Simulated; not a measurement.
# 5-layer 1T-TiS2 (AA) in a perpendicular field

Wanted: the out-of-plane response of the 5-layer 1T-TiS2 (AA). A positive field points along +c.

Main program and level: unnamed code; plane-wave DFT, PBE-D3(BJ), built-in PAW.

## Step 1: Set-up

The cell holds 15 atoms: 10 S and 5 Ti. Its edges and angles: a = 3.410 Å, b = 3.410 Å, c = 86.169 Å, α = 90.0°, β = 90.0°, γ = 120.0°. Regions: layer 1: 1T-TiS2, 3 atoms (2 S and 1 Ti); layer 2: 1T-TiS2, 3 atoms (2 S and 1 Ti); layer 3: 1T-TiS2, 3 atoms (2 S and 1 Ti); layer 4: 1T-TiS2, 3 atoms (2 S and 1 Ti); layer 5: 1T-TiS2, 3 atoms (2 S and 1 Ti). Vacuum lies along c.

## Step 2: Relaxing the slab

The starting cell is a guess, so the in-plane lattice and the atoms are relaxed first, with the slab cut off from its images along the normal.

Contents of input.yaml:

```yaml
crystal:
  lattice:
    - [3.41, 0.0, 0.0]
    - [-1.705, 2.9531466269, 0.0]
    - [0.0, 0.0, 86.1694144623]
  atoms:
    - { symbol: S, position: [0.6666666667, 0.3333333333, 0.3400278415] }
    - { symbol: Ti, position: [0.0, 0.0, 0.3580962183] }
    - { symbol: S, position: [0.3333333333, 0.6666666667, 0.376164595] }
    - { symbol: S, position: [0.6666666667, 0.3333333333, 0.4109797324] }
    - { symbol: Ti, position: [0.0, 0.0, 0.4290481091] }
    - { symbol: S, position: [0.3333333333, 0.6666666667, 0.4471164859] }
    - { symbol: S, position: [0.6666666667, 0.3333333333, 0.4819316232] }
    - { symbol: Ti, position: [0.0, 0.0, 0.5] }
    - { symbol: S, position: [0.3333333333, 0.6666666667, 0.5180683768] }
    - { symbol: S, position: [0.6666666667, 0.3333333333, 0.5528835141] }
    - { symbol: Ti, position: [0.0, 0.0, 0.5709518909] }
    - { symbol: S, position: [0.3333333333, 0.6666666667, 0.5890202676] }
    - { symbol: S, position: [0.6666666667, 0.3333333333, 0.623835405] }
    - { symbol: Ti, position: [0.0, 0.0, 0.6419037817] }
    - { symbol: S, position: [0.3333333333, 0.6666666667, 0.6599721585] }
  periodic: [true, true, false]
kpoints:
  mp_grid: { grid: [12, 12, 1] }
hamiltonian:
  xc: pbe
  dispersion: d3bj
scf:
  occupations: { method: fermi_dirac, width: 0.05 }
  convergence: { dr2_threshold: 1.0e-09 }
relax:
  f_tol: 0.004
  max_steps: 90
  cell: {}
output:
  write_potential: true
  write_density: true
  volumetric_format: npy
```

Run with:

```sh
> dft run input.yaml --threads 4 --pin off --max-ram 12288MiB --backend cpu --events-out ev --progress --plain --runs-dir out
```

Numbers of over 12 decimals in the logs are rounded to 6 here.

Output:

```text
Warning: relax.cell: scf.convergence.dr2_threshold = 1e-9 eV is looser than the 1.06272869284e-10 eV advised for a relaxation that steers and ends on the stress (1e-10 eV for each atom of the cell: 15, times the square of relax.cell.stress_2d_tol = 0.05 N/m over 37.6 Å (the atoms' height at the walk's start and 5 Å past either face), 1.331e-2 GPa, over a crystal's default 0.05). What an SCF threshold leaves in a stress goes as its square root, and in the free energy as the threshold itself, and one threshold admits the most on a small cell: [figures from the program's tests cut] Set scf.convergence.dr2_threshold to 1.06272869284e-10 eV or tighter. [rest of the remark cut]
Engine: dft, x86_64-unknown-linux-gnu
Pseudopotentials: kind: paw
Pseudopotential: S, paw, valence charge 6, recommended cutoff 420 eV (normal), S.paw
Pseudopotential: Ti, paw, valence charge 12, recommended cutoff 420 eV (normal), Ti.paw
Functional definition: PBE
  parameter kappa = 0.804
  parameter beta = 0.066725
  exchange = pbe_x(kappa = kappa, mu = beta*pi^2/3)
  correlation = pbe_c(beta = beta)
Crystal: 15 atoms, lattice volume = 867.746 Å³
Basis set: ecut = 420 eV, 16979 PW (Γ), exchange–correlation on 48×48×1152 points (8 copies of the dense FFT grid, shifted against one another)
Bands: 75, of which v1, the nominal top of the filled ones, is band 60 counted from 1 (59 counted from 0)
Symmetry: 12 space group operations
Space group: P-3m1 (ITA 164), of the structure as read, at distance tolerance 9.5e-5 Å
k-points: 19 of 144
Non-local potential: S, projectors of the file, l = 0: 2, l = 1: 2, l = 2: 2
Non-local potential: Ti, projectors of the file, l = 0: 3, l = 1: 2, l = 2: 3, l = 3: 1
PAW form: soft (Blöchl's): semilocal exchange-correlation on the pseudo side does not see the compensation charge
PAW one-centre angular grid: S, 110 points (default); XC on 64 Gauss nodes
PAW one-centre angular grid: Ti, 590 points (default); XC on 64 Gauss nodes
Initial density: superposition of atomic densities (neutral atoms: chi_scale 0, normalization atom), corrected by the library's trained network
Initial wavefunctions: pseudopotential atomic-orbital guess
Functional: x = pbe(κ = 0.804, μ = 0.219515), c = pbe(β = 0.066725)
SCF iter   1: F=—  HF=-21542.488109 eV  |F-HF|=—  |Δ(HF+E_count)|=         —  Δρ=1.15e-3  dr2=8.62e-2  ethr=1.77e-3  ⟨swp⟩=8.7  Hψ=7379  notcnv=0
preconditioner: auto → LDOS  [metal: Δε(μ)=0.028 eV  Ē_g=6.227 eV  σ=0.050 eV  W_gap=0.14  n_scr=52 (ndim 8)  ℏωp=11.3 eV  f_vac=0.639  D(μ)=2.99/eV (n_scr^D=20)  β→1.0]
SCF iter   2: F=—  HF=-21542.482833 eV  |F-HF|=—  |Δ(HF+E_count)|=   5.28e-3  Δρ=1.68e-3  dr2=9.97e-2  ethr=7.18e-5  ⟨swp⟩=3.8  Hψ=3893  notcnv=0  defer=38
SCF iter   3: F=—  HF=-21542.476532 eV  |F-HF|=—  |Δ(HF+E_count)|=   6.30e-3  Δρ=7.61e-4  dr2=1.59e-2  ethr=7.18e-5  ⟨swp⟩=2.7  Hψ=2213  notcnv=0  defer=36
SCF iter   4: F=—  HF=-21542.475171 eV  |F-HF|=—  |Δ(HF+E_count)|=   1.36e-3  Δρ=1.22e-4  dr2=1.03e-3  ethr=1.33e-5  ⟨swp⟩=2.8  Hψ=2165  notcnv=0  defer=36
SCF iter   5: F=—  HF=-21542.475108 eV  |F-HF|=—  |Δ(HF+E_count)|=   6.37e-5  Δρ=5.98e-5  dr2=4.84e-5  ethr=8.55e-7  ⟨swp⟩=2.4  Hψ=2126  notcnv=0  defer=36
SCF iter   6: F=—  HF=-21542.474913 eV  |F-HF|=—  |Δ(HF+E_count)|=   1.94e-4  Δρ=1.94e-5  dr2=7.63e-6  ethr=4.03e-8  ⟨swp⟩=3.0  Hψ=2588  notcnv=0  defer=36
SCF iter   7: F=—  HF=-21542.474934 eV  |F-HF|=—  |Δ(HF+E_count)|=   2.07e-5  Δρ=6.91e-6  dr2=5.66e-7  ethr=6.36e-9  ⟨swp⟩=2.6  Hψ=2553  notcnv=0  defer=36
SCF iter   8: F=—  HF=-21542.474935 eV  |F-HF|=—  |Δ(HF+E_count)|=   5.58e-7  Δρ=2.75e-6  dr2=1.30e-7  ethr=4.71e-10  ⟨swp⟩=3.2  Hψ=2905  notcnv=0  defer=36
SCF iter   9: F=—  HF=-21542.474935 eV  |F-HF|=—  |Δ(HF+E_count)|=   7.42e-8  Δρ=8.64e-7  dr2=1.02e-8  ethr=1.08e-10  ⟨swp⟩=2.5  Hψ=2179  notcnv=0  defer=36
SCF iter  10: F=-21542.474935 eV  HF=-21542.474935 eV  |F-HF|=1.18e-8  |Δ(HF+E_count)|=   3.68e-8  Δρ=1.93e-7  dr2=3.24e-10  ethr=1.00e-12  ⟨swp⟩=8.8  Hψ=11737  notcnv=0
SCF 1 converged in 10 iterations: F = -21542.474935 eV  dr2 = 3.24e-10
  greatest PAW one-centre occupation: 0.999 electrons in one spin orbital (limit 2), on the Ti atom at site 13 (counted from 0), in its partial waves of l = 0
relax step   1: F+E_penalty+E_count = -21542.47493472 eV  Δ(F+E_penalty+E_count) = +0.000e0 eV  max|allowed force component| = 1.556e0 eV/Å  Δτ_max = 0.0000 Å  P = -22.398 N/m  Ω = 867.746 Å³  fix = [c, alpha, beta]  reactions: c -0.000 N/m  (10 SCF iters, accepted)
Crystal: 15 atoms, lattice volume = 859.808 Å³
Basis set: ecut = 420 eV, 16859 PW (Γ), exchange–correlation on 48×48×1152 points (8 copies of the dense FFT grid, shifted against one another)
Initial density: handed on by an earlier stage of this run
Initial wavefunctions: those handed on with the density
iter 1 solved again at ethr=1.08e-3 eV; its pass at ethr=3.10e-3 eV (dr2=1.29e0 eV) is discarded
SCF iter   1: F=—  HF=-21543.746015 eV  |F-HF|=—  |Δ(HF+E_count)|=         —  Δρ=7.58e-3  dr2=1.44e0  ethr=1.08e-3  ⟨swp⟩=2.0  Hψ=8564  notcnv=0
preconditioner: auto → LDOS  [metal: Δε(μ)=0.043 eV  Ē_g=6.438 eV  σ=0.050 eV  W_gap=0.21  n_scr=52 (ndim 8)  ℏωp=11.3 eV  f_vac=0.645  D(μ)=2.00/eV (n_scr^D=16)  β→1.0]
SCF iter   2: F=—  HF=-21544.599214 eV  |F-HF|=—  |Δ(HF+E_count)|=   8.53e-1  Δρ=1.70e-2  dr2=7.30e0  ethr=1.08e-3  ⟨swp⟩=4.6  Hψ=3643  notcnv=0  recentre
SCF iter   3: F=—  HF=-21543.538363 eV  |F-HF|=—  |Δ(HF+E_count)|=    1.06e0  Δρ=2.52e-3  dr2=1.36e-1  ethr=1.08e-3  ⟨swp⟩=3.8  Hψ=3174  notcnv=0  defer=58
SCF iter   4: F=—  HF=-21543.530504 eV  |F-HF|=—  |Δ(HF+E_count)|=   7.86e-3  Δρ=5.18e-4  dr2=3.70e-3  ethr=1.13e-4  ⟨swp⟩=2.5  Hψ=2715  notcnv=0  defer=58
SCF iter   5: F=—  HF=-21543.530137 eV  |F-HF|=—  |Δ(HF+E_count)|=   3.67e-4  Δρ=2.82e-4  dr2=1.21e-3  ethr=3.08e-6  ⟨swp⟩=3.1  Hψ=2817  notcnv=0  defer=58
SCF iter   6: F=—  HF=-21543.530031 eV  |F-HF|=—  |Δ(HF+E_count)|=   1.06e-4  Δρ=1.10e-4  dr2=1.68e-4  ethr=1.01e-6  ⟨swp⟩=2.9  Hψ=2406  notcnv=0  defer=58
SCF iter   7: F=—  HF=-21543.530030 eV  |F-HF|=—  |Δ(HF+E_count)|=   1.30e-6  Δρ=5.32e-5  dr2=6.86e-5  ethr=1.40e-7  ⟨swp⟩=3.0  Hψ=2682  notcnv=0  defer=58
SCF iter   8: F=—  HF=-21543.529794 eV  |F-HF|=—  |Δ(HF+E_count)|=   2.36e-4  Δρ=1.33e-5  dr2=3.09e-6  ethr=5.72e-8  ⟨swp⟩=2.5  Hψ=2162  notcnv=0  defer=58
SCF iter   9: F=—  HF=-21543.529814 eV  |F-HF|=—  |Δ(HF+E_count)|=   2.02e-5  Δρ=5.12e-6  dr2=1.87e-7  ethr=2.57e-9  ⟨swp⟩=2.9  Hψ=2836  notcnv=0  defer=58
[...]
relax step   9: F+E_penalty+E_count = -21543.86543882 eV  Δ(F+E_penalty+E_count) = -2.190e-3 eV  max|allowed force component| = 3.742e-2 eV/Å  Δτ_max = 0.0621 Å  P = -0.124 N/m  Ω = 843.416 Å³  energy of the carried Pulay correction = +4.003e-4 eV  fix = [c, alpha, beta]  reactions: c -0.000 N/m  (11 SCF iters, accepted)
relax step  10: F+E_penalty+E_count = -21543.86641417 eV  Δ(F+E_penalty+E_count) = -9.753e-4 eV  max|allowed force component| = 2.897e-3 eV/Å  Δτ_max = 0.0154 Å  P = -0.001 N/m  Ω = 842.777 Å³  energy of the carried Pulay correction = +4.110e-4 eV  fix = [c, alpha, beta]  reactions: c -0.000 N/m  (11 SCF iters, accepted)
relax step  11: F+E_penalty+E_count = -21543.86645989 eV  Δ(F+E_penalty+E_count) = -4.572e-5 eV  max|allowed force component| = 3.141e-3 eV/Å  Δτ_max = 0.0120 Å  P = +0.000 N/m  Ω = 842.676 Å³  energy of the carried Pulay correction = +4.127e-4 eV  fix = [c, alpha, beta]  reactions: c +0.000 N/m  (10 SCF iters, accepted)
Initial wavefunctions: pseudopotential atomic-orbital guess (no wavefunctions were taken with the density)
iter 1 solved again at ethr=8.29e-7 eV; its pass at ethr=3.10e-3 eV (dr2=9.95e-4 eV) is discarded
SCF iter   1: F=—  HF=-21543.866100 eV  |F-HF|=—  |Δ(HF+E_count)|=         —  Δρ=1.20e-5  dr2=1.79e-7  ethr=8.29e-7  ⟨swp⟩=5.0  Hψ=13499  notcnv=0
eigensolver tolerance schedule: the retry pair's looser diagonalisation over-reported the residual by 5543.24 of it (diagonalisation noise at an unbounded share of the residual, at the tolerance the schedule requests for it); recorded, not acted on — ethr = c·dr2/N_el stays at c = 1.0e-1
preconditioner: auto → LDOS  [metal: Δε(μ)=0.033 eV  Ē_g=6.664 eV  σ=0.050 eV  W_gap=0.16  n_scr=54 (ndim 8)  ℏωp=11.4 eV  f_vac=0.668  D(μ)=2.08/eV (n_scr^D=18)  β→1.0]
SCF iter   2: F=—  HF=-21543.865970 eV  |F-HF|=—  |Δ(HF+E_count)|=   1.30e-4  Δρ=5.26e-6  dr2=2.31e-7  ethr=1.50e-10  ⟨swp⟩=5.2  Hψ=5362  notcnv=0
SCF iter   3: F=—  HF=-21543.865970 eV  |F-HF|=—  |Δ(HF+E_count)|=   2.50e-8  Δρ=4.22e-6  dr2=2.50e-7  ethr=1.50e-10  ⟨swp⟩=2.2  Hψ=2598  notcnv=0
SCF iter   4: F=—  HF=-21543.865970 eV  |F-HF|=—  |Δ(HF+E_count)|=   1.50e-8  Δρ=1.44e-6  dr2=2.23e-8  ethr=1.50e-10  ⟨swp⟩=3.1  Hψ=2343  notcnv=0
SCF iter   5: F=—  HF=-21543.865970 eV  |F-HF|=—  |Δ(HF+E_count)|=   1.12e-9  Δρ=4.19e-7  dr2=2.09e-9  ethr=1.86e-11  ⟨swp⟩=3.4  Hψ=3114  notcnv=0
SCF iter   6: F=-21543.865970 eV  HF=-21543.865970 eV  |F-HF|=5.82e-10  |Δ(HF+E_count)|=  3.64e-11  Δρ=1.16e-7  dr2=2.33e-10  ethr=1.00e-12  ⟨swp⟩=13.3  Hψ=10937  notcnv=0
SCF 12 converged in 6 iterations: F = -21543.865970 eV  dr2 = 2.33e-10
relax step  12: F+E_penalty+E_count = -21543.86597006 eV  Δ(F+E_penalty+E_count) = +4.898e-4 eV  max|allowed force component| = 3.138e-3 eV/Å  Δτ_max = 0.0000 Å  P = +0.009 N/m  Ω = 842.676 Å³  fix = [c, alpha, beta]  reactions: c +0.000 N/m  stress off target by 8.79e-3 N/m on what of the cell is left free  SCF on the basis re-selected at this cell (its energy is not comparable with the rows above)  (6 SCF iters)
basis re-selected at this cell: Δ(F+E_penalty+E_count) = +4.898e-4 eV, ΔP = +0.009 N/m vs the last step (what re-selecting the basis moved, of the pressure what is left beyond the Pulay correction that the steps carried, after the strain that the cell walked since its last selection, with what the two solves' SCF thresholds leave and, on support functions, any second-order correction that the steps lacked; it is no m [...]
WARN: The output density's exchange-correlation potential varies sharply where the density is thin. Do not read a vacuum level from v_tot or v_xc, or from such a field of the output density. On a cell that repeats whose density bears no net charge and no dipole along the vacuum's axis use v_es (v_loc + v_h of the components); under efield.dipole_correction with no amplitude use v_es + v_field, which holds any externa [...]
SCF converged after 6 iterations
Free energy (F): -21543.865970 eV
Harris-Foulkes:  -21543.865970 eV  (|F-HF|=5.82e-10)
Internal energy: -21543.848084 eV  (E = F + TS)
E sigma→0 (E₀):  -21543.857027 eV
Entropy (-TS):   -0.017886 eV (-1.192 meV/atom)
Fermi energy:    -5.829585 eV
--- Per-component energies (eV) ---
  E_band       = -2708.141827
  E_kinetic    = 2434.266686
  E_local      = -1658373.588897  (includes V_loc(G=0)·N_el)
  E_nonlocal   = 314.393364
  E_hartree    = 827651.772315
  E_xc         = -1465.082640
  E_vxc        = -1492.934245  (∫ρ·V_xc dr)
  E_paw        = -11234.863640  (= ΣΔE_a)
  E_vpaw       = -893.824161  (= ΣTr[D̂ρ^β])
  E_aug_tail   = 0.000683  (compensation charges beyond the density's cutoff)
  E_ewald      = 819134.958282
  E_disp       = -5.704236  (pairwise vdW)
  E_smearing   = -0.017886  (= −TS)
  E_closure    = -0.000000  (closes the sum)
  Σ components = -21543.865970   (vs F -21543.865970, Δ=0.00e0)
--- Forces (eV/Å), atoms counted from 1 ---
  atom   1  S      0.00000000     0.00000000    -0.00065860
  atom   2  Ti     0.00000000    -0.00000000     0.00032059
  atom   3  S      0.00000000    -0.00000000     0.00020741
  atom   4  S      0.00000000     0.00000000    -0.00155434
  atom   5  Ti    -0.00000000    -0.00000000     0.00313819
  atom   6  S     -0.00000000    -0.00000000    -0.00090059
  atom   7  S      0.00000000     0.00000000     0.00010868
  atom   8  Ti    -0.00000000     0.00000000     0.00000000
  atom   9  S      0.00000000    -0.00000000    -0.00010868
  atom  10  S     -0.00000000     0.00000000     0.00090059
  atom  11  Ti     0.00000000     0.00000000    -0.00313819
  atom  12  S      0.00000000    -0.00000000     0.00155434
  atom  13  S      0.00000000     0.00000000    -0.00020741
  atom  14  Ti     0.00000000     0.00000000    -0.00032059
  atom  15  S      0.00000000    -0.00000000     0.00065860
  max |Σ_I F_I| component: 1.84e-17 eV/Å
--- 2D stress c σ (N/m, compression-positive) ---
        0.008789       0.000000       0.000000
        0.000000       0.008789       0.000000
        0.000000       0.000000       0.000000
  P = ½ c Tr σ = 0.0088 N/m
--- Band table (eV; the first three rows and the last of 19) ---
  k-point 0: bands = [... 56 lower, -5.6642, -5.6642, -5.6370, -5.6370, -5.2776, -5.2776, -5.2725, -5.2725, ... 11 higher]
  k-point 1: bands = [... 56 lower, -6.1304, -6.0744, -6.0442, -5.9133, -5.1163, -5.1118, -5.1037, -5.0986, ... 11 higher]
  k-point 2: bands = [... 56 lower, -6.5623, -6.5264, -6.3626, -6.0708, -5.2413, -5.2018, -5.1670, -5.1500, ... 11 higher]
  k-point 18: bands = [... 56 lower, -8.1415, -8.1415, -8.0604, -8.0604, -4.5106, -4.5062, -4.4996, -4.4957, ... 11 higher]
  the weakly bound empty levels are not read free of the cell's end (no_gap_told)
--- Relaxed structure (11 steps of the walk, 11 accepted, 1 SCFs on fresh bases) ---
  F+E_penalty+E_count = -21543.86597006 eV   max|allowed force component| = 3.138e-3 eV/Å   (the final SCF, on the basis selected at the relaxed cell)
  cell:  # Å, volume = 842.6755 Å³
    - [3.360379, 0, 0]
    - [-1.680190, 2.910174, 0]
    - [0, 0, 86.1694144623]
  atoms:
    - { symbol: S, position: [0.666667, 0.333333, 0.354507] }
    - { symbol: Ti, position: [3.6769633428451854e-17, 0, 0.371203] }
    - { symbol: S, position: [0.333333, 0.666667, 0.387758] }
    - { symbol: S, position: [0.666667, 0.333333, 0.419092] }
    - { symbol: Ti, position: [1.8604764329851018e-17, 0, 0.435680] }
    - { symbol: S, position: [0.333333, 0.666667, 0.452261] }
    - { symbol: S, position: [0.666667, 0.333333, 0.483417] }
    - { symbol: Ti, position: [0, 0, 0.500000] }
    - { symbol: S, position: [0.333333, 0.666667, 0.516583] }
    - { symbol: S, position: [0.666667, 0.333333, 0.547739] }
    - { symbol: Ti, position: [-1.8604764329851027e-17, 0, 0.564320] }
    - { symbol: S, position: [0.333333, 0.666667, 0.580908] }
    - { symbol: S, position: [0.666667, 0.333333, 0.612242] }
    - { symbol: Ti, position: [-3.676963342845186e-17, 0, 0.628797] }
    - { symbol: S, position: [0.333333, 0.666667, 0.645493] }
```

Run time: 3 min. Hardware: 4 threads of AMD EPYC 9R14 (Zen 4), shared host; peak memory 2.4 GiB; 12 min of CPU time.

The steps of the relaxation:

```
step  energy less that of the first step (eV)  largest force component (eV/Å)  volume (Å³)
   1                                   0.0000                          1.5562       867.75
   2                                  -1.0549                          0.5062       859.81
   3                                  -1.2149                          0.0633       843.96
   4                                  -1.2629                          0.0571       837.86
   5                                  -1.3120                          0.0331       838.82
   6                                  -1.3563                          0.0368       839.78
   7                                  -1.3817                          0.0257       841.44
   8                                  -1.3883                          0.0527       841.76
   9                                  -1.3905                          0.0374       843.42
  10                                  -1.3915                          0.0029       842.78
  11                                  -1.3915                          0.0031       842.68
 12*                                  -1.3910                          0.0031       842.68
```

Relaxation steps marked * repeat the geometry before them on a plane-wave basis chosen anew for their cell, so energy and pressure can jump there.

The run keeps the 12 symmetry operations that it works with, so distortions that break them were not tested.

```
cell as run  before  after  change
      a (Å)   3.410  3.360  -1.5 %
      b (Å)   3.410  3.360  -1.5 %
```

The atoms that moved most (Å, along periodic axes as changes of fractional coordinates times the final cell, across vacuum about the mean position):

```
atom     dx     dy      dz  length
 S15  0.000  0.000  -1.248   1.248
  S1  0.000  0.000   1.248   1.248
Ti14  0.000  0.000  -1.129   1.129
 Ti2  0.000  0.000   1.129   1.129
 S13  0.000  0.000  -0.999   0.999
  S3  0.000  0.000   0.999   0.999
 S12  0.000  0.000  -0.699   0.699
  S4  0.000  0.000   0.699   0.699
```

Final coordinates:

```cif
data_structure
_symmetry_space_group_name_H-M 'P 1'
_symmetry_Int_Tables_number 1
_cell_length_a 3.3604
_cell_length_b 3.3604
_cell_length_c 86.1694
_cell_angle_alpha 90.000
_cell_angle_beta 90.000
_cell_angle_gamma 120.000
_cell_volume 842.68
loop_
_atom_site_label
_atom_site_type_symbol
_atom_site_fract_x
_atom_site_fract_y
_atom_site_fract_z
_atom_site_occupancy
S1 S 0.66667 0.33333 0.35451 1
Ti2 Ti 0.00000 0.00000 0.37120 1
S3 S 0.33333 0.66667 0.38776 1
S4 S 0.66667 0.33333 0.41909 1
Ti5 Ti 0.00000 0.00000 0.43568 1
S6 S 0.33333 0.66667 0.45226 1
S7 S 0.66667 0.33333 0.48342 1
Ti8 Ti 0.00000 0.00000 0.50000 1
S9 S 0.33333 0.66667 0.51658 1
S10 S 0.66667 0.33333 0.54774 1
Ti11 Ti 0.00000 0.00000 0.56432 1
S12 S 0.33333 0.66667 0.58091 1
S13 S 0.66667 0.33333 0.61224 1
Ti14 Ti 0.00000 0.00000 0.62880 1
S15 S 0.33333 0.66667 0.64549 1
```

This step gave:

```
energy at zero smearing : -21543.8570 eV
```

The lattice constant a goes from 3.410 to 3.360 Å.

[end of part 1 of 3]

[Logs are printed without paths, hosts, clocks, repeated set-up lines and the standing remarks that a program may print on its own settings, such as how far it seeks lower states.]

[Hosts, paths, dates, database ids (printed as entryN), source tags and the programs' standing remarks are cut or masked in the printed files.]

[Maps of the electrostatic potential energy from the program leave out the sawtooth potential of an applied field or a dipole correction, so their vacuum need not be flat; planar profiles and work functions include it.]
